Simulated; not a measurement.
# Ballistic channels per width in an eight-layer Au(100) film: Sharvin formula and subband count

I have a full transport calculation for a free-standing gold film eight atomic layers thick, with the current in the plane. The number of open channels sets the lowest resistance such a film can have as an ultrathin conductor, however clean it is. I want that number by hand, and I want to know whether a film this thin still follows the bulk formula.

| quantity | symbol | value | unit | origin |
| --- | --- | --- | --- | --- |
| valence electrons in the cell | $Z$ | 8 | – | from the group of the element |
| width of the cell across the current | $W$ | 2.884 | Å | from the cell |
| period along the current | $P$ | 2.884 | Å | from the cell |
| thickness, layers times the bulk layer spacing | $d$ | 16.31 | Å | from the cell |
| largest error estimate of the full conductance (mostly its k mesh) | $\delta_G$ | 4.4 | % | computed [1] |

[1] Computed: unnamed code, plane-wave DFT, PBE, PAW files; ballistic transport by layer matching (Landauer), zero bias.

Constants: $G_0$ = 7.7481×10⁻⁵ S.

## What counts as a channel

I start from free electrons between hard walls a distance $d_w$ apart. The standing waves have $k_z=j\pi/d_w$, with $j=1,2,\dots$, so at the Fermi level

$$k_x^2+k_y^2=k_j^2,\qquad k_j^2=k_F'^2-\left(\frac{j\pi}{d_w}\right)^2 .$$

A state carries current along $x$ if $k_x$ is real, which requires $-k_j\le k_y\le k_j$. Across a width $W$ the values of $k_y$ are spaced by $2\pi/W$. Each subband therefore gives $2k_j/(2\pi/W)=Wk_j/\pi$ channels per spin, and

$$M=\frac{W}{\pi}\sum_{j=1}^{J}k_j .$$

With $W$ equal to one cell, $M$ is the mean share of one cell in a wide film, so it need not be an integer.

In the bulk limit $k_z$ is continuous. The channels then fill the disc $\pi k_F^2$ that the Fermi sphere projects along the current, with one channel per $(2\pi)^2/(Wd)$:

$$M_S=\frac{Wd}{(2\pi)^2}\,\pi k_F^2=\frac{Wd\,k_F^2}{4\pi}.$$

The mass has dropped out of both counts. Only the electron density and the spherical shape matter.

## The bulk count

I take one s electron per gold atom and treat the filled d shell as inert. The number of electrons per area is

$$n_s=\frac{Z}{WP}=\frac{8}{2.884\times2.884}=0.9618\ \text{Å}^{-2}.$$

A Fermi sphere holds $k_F^3/3\pi^2$ electrons per volume, both spins included, so

$$k_F=\left(\frac{3\pi^2n_s}{d}\right)^{1/3}=\left(\frac{28.48}{16.31}\right)^{1/3}=1.204\ \text{Å}^{-1},$$

$$M_S=\frac{47.04\times1.204^2}{4\pi}=5.43 .$$

## Where to put the walls

Walls at the jellium edges would squeeze the electrons, because a hard wall forces the density to zero in front of it. I set the walls back until a thick film is neutral at the bulk $k_F$.

A subband holds $2\pi k_j^2/(2\pi)^2=k_j^2/2\pi$ electrons per area. For many subbands I replace the sum by an integral from $j=0$ and subtract half the $j=0$ term:

$$n_s\simeq\frac{1}{2\pi}\left[\frac{d_w}{\pi}\int_0^{k_F}(k_F^2-k_z^2)\,dk_z-\frac{k_F^2}{2}\right]=\frac{d_wk_F^3}{3\pi^2}-\frac{k_F^2}{4\pi}.$$

Setting this equal to $d\,k_F^3/3\pi^2$ gives $d_w-d=3\pi/4k_F$, or $3\pi/8k_F$ on each side:

$$d_w=16.31+\frac{3\pi}{4\times1.204}=18.27\ \text{Å},\qquad \frac{\pi}{d_w}=0.1720\ \text{Å}^{-1}.$$

The same replacement in the channel sum gives

$$M\simeq\frac{W}{\pi}\left[\frac{d_wk_F^2}{4}-\frac{k_F}{2}\right]=M_S+Wk_F\left(\frac{3}{16}-\frac{1}{2\pi}\right).$$

The surface term does not grow with thickness, so relative to $M_S$ it dies away. The bracket is only about 0.03, because the set-back nearly cancels the loss of the $j=0$ state.

## Filling the subbands

For the actual film I keep the discrete sum and let neutrality fix $k_F'$. From $2\pi n_s=\sum_j k_j^2$ and $\sum_j j^2=J(J+1)(2J+1)/6$,

$$k_F'^2=\frac{1}{J}\left[2\pi n_s+\left(\frac{\pi}{d_w}\right)^2\frac{J(J+1)(2J+1)}{6}\right].$$

I raise $J$ one at a time and stop at the first value for which $k_F'$ lies below $(J+1)\pi/d_w$, so that the next subband is empty. Six subbands just fail this test; $J=7$ passes:

$$k_F'^2=\frac{6.043+0.1720^2\times7\times8\times15/6}{7}=1.455\ \text{Å}^{-2}.$$

subbands of the well (from k_j² = k_F′² − (jπ/d_w)²):

| j | k_j (1/Å) |
| --- | --- |
| 1 | 1.194 |
| 2 | 1.156 |
| 3 | 1.090 |
| 4 | 0.9908 |
| 5 | 0.8458 |
| 6 | 0.6245 |
| 7 | 0.07338 |

The seventh subband has barely opened. Its $k_j$ is the root of a small difference between nearly equal numbers, so it is very sensitive to $d_w$, but it supplies only about one per cent of the sum.

Adding the $k_j$ before rounding gives $\sum k_j=5.975\ \text{Å}^{-1}$; the rounded entries add to one unit less in the last place. Then

$$M=\frac{2.884\times5.975}{\pi}=5.49 .$$

Per width, both counts come to about 19 channels per nanometre and spin. Since $G_0$ already includes both spins, the resistance times width from the subband count is

$$RW=\frac{W}{G_0M}=\frac{0.2884\ \text{nm}}{7.7481\times10^{-5}\ \text{S}\times5.49}=0.678\ \Omega\,\text{µm}.$$

This is independent of length as long as transport stays ballistic.

## Against the full calculation

| quantity | estimate | reference | unit | estimate less reference |
| --- | --- | --- | --- | --- |
| channels per spin, subband count | 5.49 | 5.24 (a) | – | +0.25 (+4.8 %) |
| channels per spin, Sharvin count | 5.43 | 5.24 (a) | – | +0.19 (+3.6 %) |

(a) Full calculation, as in [1].

The reference is itself computed: plane-wave DFT with the PBE functional, and Landauer transport by layer matching. It counts the open channels of the film's computed bands, averaged over $k_y$ and over the thermal window at 300 K. Both hand counts are too high. The Sharvin miss lies inside the reference's own error estimate of 4.4 %, which comes mostly from the k mesh; the subband miss lies just outside it. I therefore don't read the closer Sharvin value as a better theory. The two estimates differ by only 0.06 channel.

That small difference has an explanation in the derivation. The smooth surface term is worth about 0.1 channel per cell. Each new subband enters with a square-root onset, so the count oscillates about its smooth trend with thickness, and a film just past an onset sits low in that oscillation.

The thermal average in the reference blurs the seventh onset, but a subband worth one per cent cannot account for the subband miss. The physical suspect is the shape of the Fermi surface. Gold's surface bulges towards eight ⟨111⟩ directions and opens into necks there, and the d bands distort it further. The current runs along a nearest-neighbour row. Four necks lie at right angles to it, where the bulges widen the projected outline; the other four lie obliquely and cut holes in the projection. These two effects oppose each other in the total. That their balance accounts for the excess is my conjecture. The individual subbands certainly differ from those of the well: at $k_y=0$ the full calculation has three channels open at the Fermi level, where the well has seven.

So the bulk formula still serves at eight layers: about 19 channels per nanometre and spin, good to roughly five per cent for this ideal film. The agreement supports counting one conduction electron per atom; it is no test of the Fermi surface's shape or of the individual subbands, because errors there can cancel in the total. I would not carry the model over to a metal with d bands at the Fermi level. A real Au(100) surface also reconstructs, and steps and roughness scatter electrons between subbands, which lowers the conductance.

## Next: heat through the same channels

The electronic thermal conductance follows from the same count, since at a given temperature each fully open channel carries the same quantum of heat conductance. Its ratio to the electrical conductance would follow the Wiedemann–Franz law if the count were constant across the thermal window. A departure would show that the count changes within that window.

Measured cost: 14 min on 4 threads of Intel Xeon Platinum 8488C (Sapphire Rapids), shared host (SCF and transmission, PBE, Au, 8 atoms, k-mesh 1×14×14, cutoff 420 eV).
